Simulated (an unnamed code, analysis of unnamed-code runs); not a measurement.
# Electron capture and emission at the oxygen vacancy in MgO near a conducting channel: barriers and time constants

The threshold of a transistor shifts when defects in its gate insulator take up electrons under bias and return them afterwards. Whether one defect contributes to the slow drift called bias-temperature instability depends on its capture and emission times. I want both for the F centre in rock-salt MgO, switching between charge +1 and 0 beside an electron channel. I have computed energy curves for the two charge states, and I want to know whether two parabolas drawn by hand give the same barriers.

## From two parabolas to a rate

When the vacancy loses an electron, the neighbouring Mg ions move outward. I replace the whole motion by one coordinate, x = Q/ΔQ, along the straight line from the filled structure (x = 0) to the empty one (x = 1). Taking both states as harmonic, and counting the channel electron in the first,

E_A = λ_A(1 − x)²

E_B = λ_B x² + ΔE

The field pulls electrons into the insulator, so an electron at depth d gains eFd against the channel:

ΔE = ΔE₀ − eFd

I treat the ions classically. The electron can then change place only where the energies are equal. With R = λ_B/λ_A, setting E_A = E_B gives

(1 − R)x² − 2x + 1 − ΔE/λ_A = 0

x∗ = [1 − √(1 − (1 − R)(1 − ΔE/λ_A))]/(1 − R)

The other root lies far outside the two minima, at an energy no thermal motion reaches. The barriers, each from its own minimum, are

E_c = λ_A(1 − x∗)²

E_e = λ_B x∗² = E_c − ΔE

As R → 1 the square root expands to give x∗ = (1 − ΔE/λ)/2, and E_c becomes Marcus's (λ + ΔE)²/4λ.

For the rate I average the crossing condition over the thermal distribution of the empty state:

p(x) = √(λ_A/πk_BT) exp[−λ_A(1 − x)²/k_BT]

∫ p(x) δ(E_A − E_B) dx = √(λ_A/πk_BT) exp(−E_c/k_BT) / {2[λ_A(1 − x∗) + λ_B x∗]}

The factor before the exponential varies slowly, so I absorb it into an assumed cross-section σ₀. With the electron flux n v_th and the tunnelling loss over d,

k = k₀ exp(−E/k_BT)

k₀ = n v_th σ₀ exp(−d/x₀)

I use one k₀ for both directions, as for a reservoir at a single energy. This drops a factor √R and a spin factor of two. In recovery, n stands in for the channel states able to receive the electron. A channel drained by then has few electrons to give back, so the shared k₀ does not describe recapture from it.

| quantity | symbol | value | unit | origin |
| --- | --- | --- | --- | --- |
| relaxation energy of charge +1 (trap empty): its energy on the structure of charge 0 over its own minimum | λ_A | 0.4595 | eV | computed [1] |
| relaxation energy of charge 0 (trap filled): its energy on the structure of charge +1 over its own minimum | λ_B | 0.3882 | eV | computed [1] |
| effective mode energy, mean of the two curves | ħω | 57.7 | meV | computed [1] |
| band gap of the host | E_g | 4.61 | eV | computed [1] |
| thermodynamic level less the energy of the channel electrons, without field | ΔE_0 | 0.08 | eV | chosen condition |
| distance of the trap from the channel | d | 12 | Å | chosen condition |
| field in the insulator under stress, pulling electrons in | F | 2 | MV/cm | chosen condition |
| temperature | T | 300 | K | chosen condition |
| electron density in the channel | n | 1.00×10²⁰ | cm⁻³ | chosen condition |
| capture cross-section without barrier and distance | σ_0 | 1×10⁻¹⁴ | cm² | assumed, of atomic size |
| thermal velocity | v_th | 2.00×10⁷ | cm/s | assumed, typical of a channel |
| decay length of the tunnelling probability | x_0 | 1.2 | Å | assumed |
| level (+1/0) above the valence edge, corrected | ε | 2.339 | eV | computed [1] |

[1] Computed: unnamed code, PBEsol single points on the straight line between two relaxed structures.

Constants: k_B = 8.6173×10⁻⁵ eV/K.

## The numbers

The chosen offset puts the channel electrons above the valence edge of MgO by

E_ch = 2.339 − 0.08 = 2.26 eV

The defect level is almost at the middle of the computed gap, so pairing it with an electron channel is my choice; the level does not dictate it. The mark [1] tells only part of the origin of these two values: the gap and the valence edge belong to a run of the defect-free host, and the level includes a correction for the charged cell. PBEsol also makes band gaps too small, which leaves the level's distance from the real band edges uncertain. The barriers below do not use the gap, but an offset computed for a real channel would inherit that error.

The ratio of curvatures is

R = 0.3882/0.4595 = 0.8448

**Capture under stress.** Since 1 MV/cm × 1 Å = 0.01 eV,

ΔE = 0.08 − 2 × 12 × 0.01 = −0.1600 eV

The filled state is now the lower one, so the trap fills in the end. With ΔE/λ_A = −0.3482,

x∗ = [1 − √(1 − 0.1552 × 1.3482)]/0.1552 = 0.7136

E_c = 0.4595 × (1 − 0.7136)² = 0.0377 eV

Marcus's form with the mean relaxation energy, 0.4239 eV, gives

E_cᴹ = (0.4239 − 0.1600)²/(2 × 0.8477) = 0.0411 eV

**Emission after the field is removed.** Now ΔE = ΔE₀ and ΔE₀/λ_A = 0.1741:

x∗₀ = [1 − √(1 − 0.1552 × 0.8259)]/0.1552 = 0.4271

E_e = 0.3882 × 0.4271² = 0.0708 eV

**Times.** The units cm⁻³ × cm/s × cm² leave 1/s:

k₀ = 1.00×10²⁰ × 2.00×10⁷ × 1×10⁻¹⁴ × exp(−12/1.2) = 9.08×10⁸ s⁻¹

k_BT = 8.6173×10⁻⁵ × 300 = 0.02585 eV

τ_c = exp(0.0377/0.02585)/(9.08×10⁸) = 4.7×10⁻⁹ s

τ_e = exp(0.0708/0.02585)/(9.08×10⁸) = 1.7×10⁻⁸ s

**Are the ions classical?** The mean energy of a quantum oscillator, which classically would be k_BT, is

k_BT∗ = ½ħω coth(ħω/2k_BT) = ½ × 0.0577 × coth(1.116) = 0.0358 eV

This is well above k_BT, and the capture barrier is smaller than one vibrational quantum. Nuclear tunnelling should therefore shorten both times, roughly by a factor of one and a half. The barriers should not be read as the slopes of an Arrhenius plot.

## Against the computed curves

The parabolas use only the end points of the line. The intermediate points come from separate PBEsol single-point runs, so the comparison tests harmonicity along this line and nothing else.

Computed points of the two curves, each over its own minimum (computed: unnamed code, PBEsol single points on the straight line between two relaxed structures):

| x | charge +1 (eV) | charge 0 (eV) |
| --- | --- | --- |
| −0.50 | 1.0322 | 0.1039 |
| −0.25 | 0.7174 | 0.0256 |
| 0 | 0.4595 | 0 |
| 0.25 | 0.2586 | 0.0254 |
| 0.50 | 0.1150 | 0.1000 |
| 0.75 | 0.0287 | 0.2216 |
| 1.00 | 0 | 0.3882 |
| 1.25 | 0.0288 | 0.5978 |
| 1.50 | 0.1149 | 0.8486 |

For the reference I pass not-a-knot cubic splines through the computed points between the two minima, shift the filled curve by ΔE, and find where the two cross.

| quantity | estimate | reference | unit | estimate less reference |
| --- | --- | --- | --- | --- |
| capture barrier under stress: two parabolas against the computed curves | 0.0377 | 0.0388 (a) | eV | −0.0011 (−2.8 %) |
| capture barrier, Marcus's form | 0.0411 | 0.0388 (a) | eV | +0.0023 (+5.9 %) |
| emission barrier without field | 0.0708 | 0.0724 (a) | eV | −0.0016 (−2.2 %) |

(a) Crossing of cubic splines (not-a-knot) through the computed points between the two minima.

Both two-parabola barriers are slightly low, and the table shows why. The empty state follows its parabola almost exactly, while the filled state lies about 0.003 eV above its own near both crossings. Raising the filled curve acts like raising ΔE, and differentiating the crossing condition gives the share that reaches the crossing energy:

dE_c/dΔE = λ_A(1 − x∗)/[λ_A(1 − x∗) + λ_B x∗]

This is about 0.3 under stress and 0.6 without field, which accounts for both misses. They change the times by only a few per cent. Marcus's form errs the other way because it also averages two unequal curvatures.

## What the times mean

With these choices the defect is no source of slow drift. It follows the gate up to roughly ten megahertz, and a slow sweep finds it in equilibrium with the channel. It can appear as fast noise, or as hysteresis under very fast pulses.

The same verdict holds for any ΔE₀ between zero and eFd. In that window, with the computed relaxation energies, neither barrier exceeds about λ/4, roughly 0.1 eV, and both times stay below about 0.1 μs.

It does not hold for every trap with negative ΔE₀. Such a trap fills under stress and would stay filled beside a channel that kept its electrons. Removing the gate bias, however, also drains the channel. Once recapture has become slower than emission, the trap empties too, over a barrier higher than λ/4. Marcus's form gives this barrier as (λ − ΔE₀)²/4λ, which at ΔE₀ = −λ equals the whole relaxation energy. Compared with the emission barrier found above, the exponent in τ_e then grows by

(0.4239 − 0.0708)/0.02585 = 13.7

This lengthens emission nearly a millionfold, from nanoseconds into the range of milliseconds, and a still lower level holds its electron longer. The same vacancy can therefore recover slowly if its level lies far enough below the channel electrons.

Real gate insulators are mostly amorphous or polycrystalline, and their spread of levels and relaxation energies stretches the response over many decades of time. One defect in a crystal cannot show that.

## Which input limits the accuracy

For the barriers at the chosen offset it is the relaxation energy. The curves carry no charge correction, and in so polar a host the ions beyond the supercell add to both λ_A and λ_B. For a point charge in a cubic cell of side L, the missing energy is about 1.4 (e²/4πε_vac L)(1/ε_el − 1/ε_st), where ε_el and ε_st are the electronic and static dielectric constants. With L of roughly 8.4 Å and constants of roughly 3.2 and 10, this adds about 0.5 eV. PBEsol's tendency to spread out defect states may hide some more. Marcus's form gives

dE_c/dλ = ¼[1 − (ΔE/λ)²]

which is a little under one quarter here. Both barriers would rise by about 0.12 eV and both times by a factor of about a hundred, to the order of a microsecond. At this offset that is still far too fast for slow drift. Against this, the straight line need not pass through the lowest crossing, so a path using other modes could only lower the barriers of the computed surfaces.

The times inherit this uncertainty and add a comparable one from the assumed decay length x₀, since τ ∝ exp(d/x₀) with an exponent of ten. Shortening x₀ by a quarter lengthens both times about thirtyfold. An error in σ₀ enters only in inverse proportion.

The offset is a condition I chose, so it has no error here, but for a real channel it could outweigh all of these. Once ΔE₀ is negative, lowering it further raises the emission barrier by more than half the change, and the emission time grows exponentially with that barrier.

Wall times in the study that this comes from, which may hold more runs than are used here (unnamed code), on shared hosts:

| run | level | formula | atoms | charge | k-mesh | cutoff | hardware | runs | wall time |
| --- | --- | --- | --- | --- | --- | --- | --- | --- | --- |
| cell relaxation | PBEsol | MgO | 2 | 0 | 11×11×11 | 420 eV | 4 threads of Intel Xeon Platinum 8488C (Sapphire Rapids) | 1 | 1.8 s |
| DFPT phonons | PBEsol | MgO | 2 | 0 | 10×10×10 | 420 eV | 4 threads of Intel Xeon Platinum 8488C (Sapphire Rapids) | 1 | 2.7 s |
| relaxation of atoms | PBEsol, spin-polarised | Mg32O31 | 63 | +1 | 1×1×1 | 420 eV | 4 threads of AMD EPYC 7B13 (Zen 3) | 1 | 25 s |
| relaxation of atoms | PBEsol | Mg32O31 | 63 | 0 | 1×1×1 | 420 eV | 4 threads of AMD EPYC 7B13 (Zen 3) | 1 | 14 s |
| write-host-input (post-processing) | PBEsol | MgO | 2 | 0 | – | – | 4 threads of AMD EPYC 7B13 (Zen 3) | 1 | 0.36 s |
| SCF | PBEsol | MgO | 8 | 0 | 2×2×2 | 420 eV | 4 threads of AMD EPYC 7B13 (Zen 3) | 1 | 0.43 s |
| SCF, from a saved state | PBEsol, spin-polarised | Mg32O31 | 63 | +1 | 1×1×1 | 420 eV | 4 threads of AMD EPYC 7B13 (Zen 3) | 9 | 6.7 to 11 s each |
| SCF, from a saved state | PBEsol | Mg32O31 | 63 | 0 | 1×1×1 | 420 eV | 4 threads of AMD EPYC 7B13 (Zen 3) | 9 | 4.4 to 5.1 s each |
| SCF | PBEsol | MgO | 2 | 0 | 11×11×11 | 420 eV | 4 threads of Intel Xeon at 2.60GHz (Ice Lake) | 1 | 0.29 s |
| SCF | PBEsol | MgO | 64 | 0 | 1×1×1 | 420 eV | 4 threads of Intel Xeon at 2.60GHz (Ice Lake) | 1 | 1.9 s |

Each time is that of one step. Some steps read the files of earlier runs, which need not all be listed here.
